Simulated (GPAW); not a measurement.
Consider zinc-blende (ZnS)1-x(CdS)x, x = 0.25.

```xyz
16
Lattice="0.0000 5.5125 5.5125 5.5125 0.0000 5.5125 5.5125 5.5125 0.0000" Properties=species:S:1:pos:R:3 pbc="T T T"
Zn    5.5081   11.0157    5.5159
S     1.3755    1.3711    1.3754
Zn    2.7607    8.2489    5.5217
S     4.0541    4.1972    1.3165
Zn    2.7552    5.5194    8.2584
S     4.0662    1.3086    4.1968
Cd    5.4932    2.7621    2.7590
S     7.0383    4.1318    4.1391
Zn    5.5074    2.7516    8.2578
S     1.3675    4.1268    4.1311
Zn    8.2452    5.5007    8.2717
S     4.0549    6.9508    4.0558
Zn    2.7607    2.7649    5.4949
S     4.0629    4.0717    6.9482
Cd    5.4922    5.5165    5.5010
S     7.0247    6.8971    6.8817
```

Absorber: atom 4, with 3 Zn at 2.35 Å and 1 Cd at 2.49 Å (distorted tetrahedral). Method: GPAW, PBE, excited-electron core hole (neutral cell), 16-atom cell with 7.8 Å between holes, 4×4×4 k points, dipole transitions, Gaussian full width 0.9 eV up to 4 eV, rising linearly to 3.5 eV at 25 eV.

Q: Predict the near-edge structure at the S K edge.

Main maxima up to 24 eV above the zero (height): 2.8 eV (1.91), 4.0 eV (1.65), 6.3 eV (1.74) and 14.8 eV (1.19). A K edge sees empty p states on the absorber. The total-energy difference is 2484.28 eV. One term is added: -16.94 eV, since the hole is spin-paired here and a spin-polarised one costs that much less in the free atom (computed apart). The photon energy is then 2467.34 eV. The functional leaves an error of a few eV in such absolute values.

The S K spectrum (energy from the bottom of the conduction band, which holds the excited electron; intensity scaled to a mean of 1 over the first 20 eV):

| E (eV) | isotropic | ε ∥ x | ε ∥ y |
| --- | --- | --- | --- |
| -2.0 | 0.00 | 0.00 | 0.00 |
| -1.5 | 0.00 | 0.00 | 0.00 |
| -1.0 | 0.00 | 0.00 | 0.00 |
| -0.5 | 0.00 | 0.00 | 0.00 |
| 0.0 | 0.01 | 0.01 | 0.01 |
| 0.5 | 0.10 | 0.10 | 0.10 |
| 1.0 | 0.31 | 0.31 | 0.32 |
| 1.5 | 0.80 | 0.77 | 0.82 |
| 2.0 | 1.45 | 1.41 | 1.48 |
| 2.5 | 1.87 | 1.91 | 1.85 |
| 3.0 | 1.87 | 1.95 | 1.83 |
| 3.5 | 1.60 | 1.59 | 1.61 |
| 4.0 | 1.65 | 1.69 | 1.62 |
| 4.5 | 1.34 | 1.39 | 1.32 |
| 5.0 | 1.09 | 1.06 | 1.11 |
| 5.5 | 1.32 | 1.29 | 1.34 |
| 6.0 | 1.67 | 1.65 | 1.68 |
| 6.5 | 1.70 | 1.69 | 1.70 |
| 7.0 | 1.40 | 1.38 | 1.40 |
| 7.5 | 1.10 | 1.10 | 1.11 |
| 8.0 | 0.97 | 0.98 | 0.97 |
| 8.5 | 0.94 | 0.94 | 0.94 |
| 9.0 | 0.89 | 0.89 | 0.90 |
| 9.5 | 0.76 | 0.76 | 0.76 |
| 10.0 | 0.59 | 0.60 | 0.59 |
| 10.5 | 0.49 | 0.49 | 0.50 |
| 11.0 | 0.49 | 0.49 | 0.50 |
| 11.5 | 0.56 | 0.56 | 0.57 |
| 12.0 | 0.66 | 0.66 | 0.66 |
| 12.5 | 0.78 | 0.78 | 0.78 |
| 13.0 | 0.91 | 0.92 | 0.91 |
| 13.5 | 1.04 | 1.05 | 1.04 |
| 14.0 | 1.14 | 1.14 | 1.13 |
| 14.5 | 1.18 | 1.19 | 1.18 |
| 15.0 | 1.18 | 1.20 | 1.18 |
| 15.5 | 1.14 | 1.15 | 1.14 |
| 16.0 | 1.06 | 1.07 | 1.06 |
| 16.5 | 0.97 | 0.97 | 0.97 |
| 17.0 | 0.88 | 0.87 | 0.88 |
| 17.5 | 0.80 | 0.80 | 0.80 |
| 18.0 | 0.74 | 0.73 | 0.74 |
| 18.5 | 0.70 | 0.69 | 0.70 |
| 19.0 | 0.68 | 0.67 | 0.68 |
| 19.5 | 0.67 | 0.66 | 0.68 |
| 20.0 | 0.68 | 0.67 | 0.69 |
| 20.5 | 0.70 | 0.69 | 0.70 |
| 21.0 | 0.73 | 0.72 | 0.73 |
| 21.5 | 0.75 | 0.75 | 0.75 |
| 22.0 | 0.76 | 0.77 | 0.76 |
| 22.5 | 0.77 | 0.78 | 0.77 |
| 23.0 | 0.78 | 0.79 | 0.77 |
| 23.5 | 0.78 | 0.80 | 0.77 |
| 24.0 | 0.80 | 0.82 | 0.80 |
| 24.5 | 0.85 | 0.86 | 0.84 |
| 25.0 | 0.91 | 0.92 | 0.90 |
| 25.5 | 0.99 | 0.99 | 0.99 |
| 26.0 | 1.07 | 1.07 | 1.07 |
| 26.5 | 1.13 | 1.13 | 1.14 |
| 27.0 | 1.18 | 1.17 | 1.18 |
| 27.5 | 1.18 | 1.17 | 1.19 |
| 28.0 | 1.16 | 1.14 | 1.16 |

The mesh is coarse (0.25 Å⁻¹ between points), so small maxima may be mesh ripples.

Wall times of the underlying runs (GPAW, PBE, Zn3CdS4, 16 atoms, k-mesh 3×3×3, cutoff 400 eV), all on 4 MPI ranks of Intel Xeon at 2.60GHz (Ice Lake), shared host:

| run | spectrum's k-mesh | empty bands | core hole | wall time |
| --- | --- | --- | --- | --- |
| SCF | – | – | – | 52 s |
| core-level spectrum | 4×4×4 | 172 | XCH | 4.1 min |

[Banner, clock and machine lines of the logs are left out without a mark of their own.]

[Logs are printed without paths, hosts, clocks, repeated set-up lines and the standing remarks that a program may print on its own settings, such as how far it seeks lower states.]

[Hosts, paths, dates, database ids (printed as entryN), source tags and the programs' standing remarks are cut or masked in the printed files.]

[Lists of maxima count a maximum above −3 eV only where it reaches 4 % of the highest in the window and stands out from its surroundings by 2 % of it (1.5 % where it reaches 55 %); shoulders and weaker maxima are passed over, and of the rest the first, up to two pre-edge ones and the few strongest are named.]
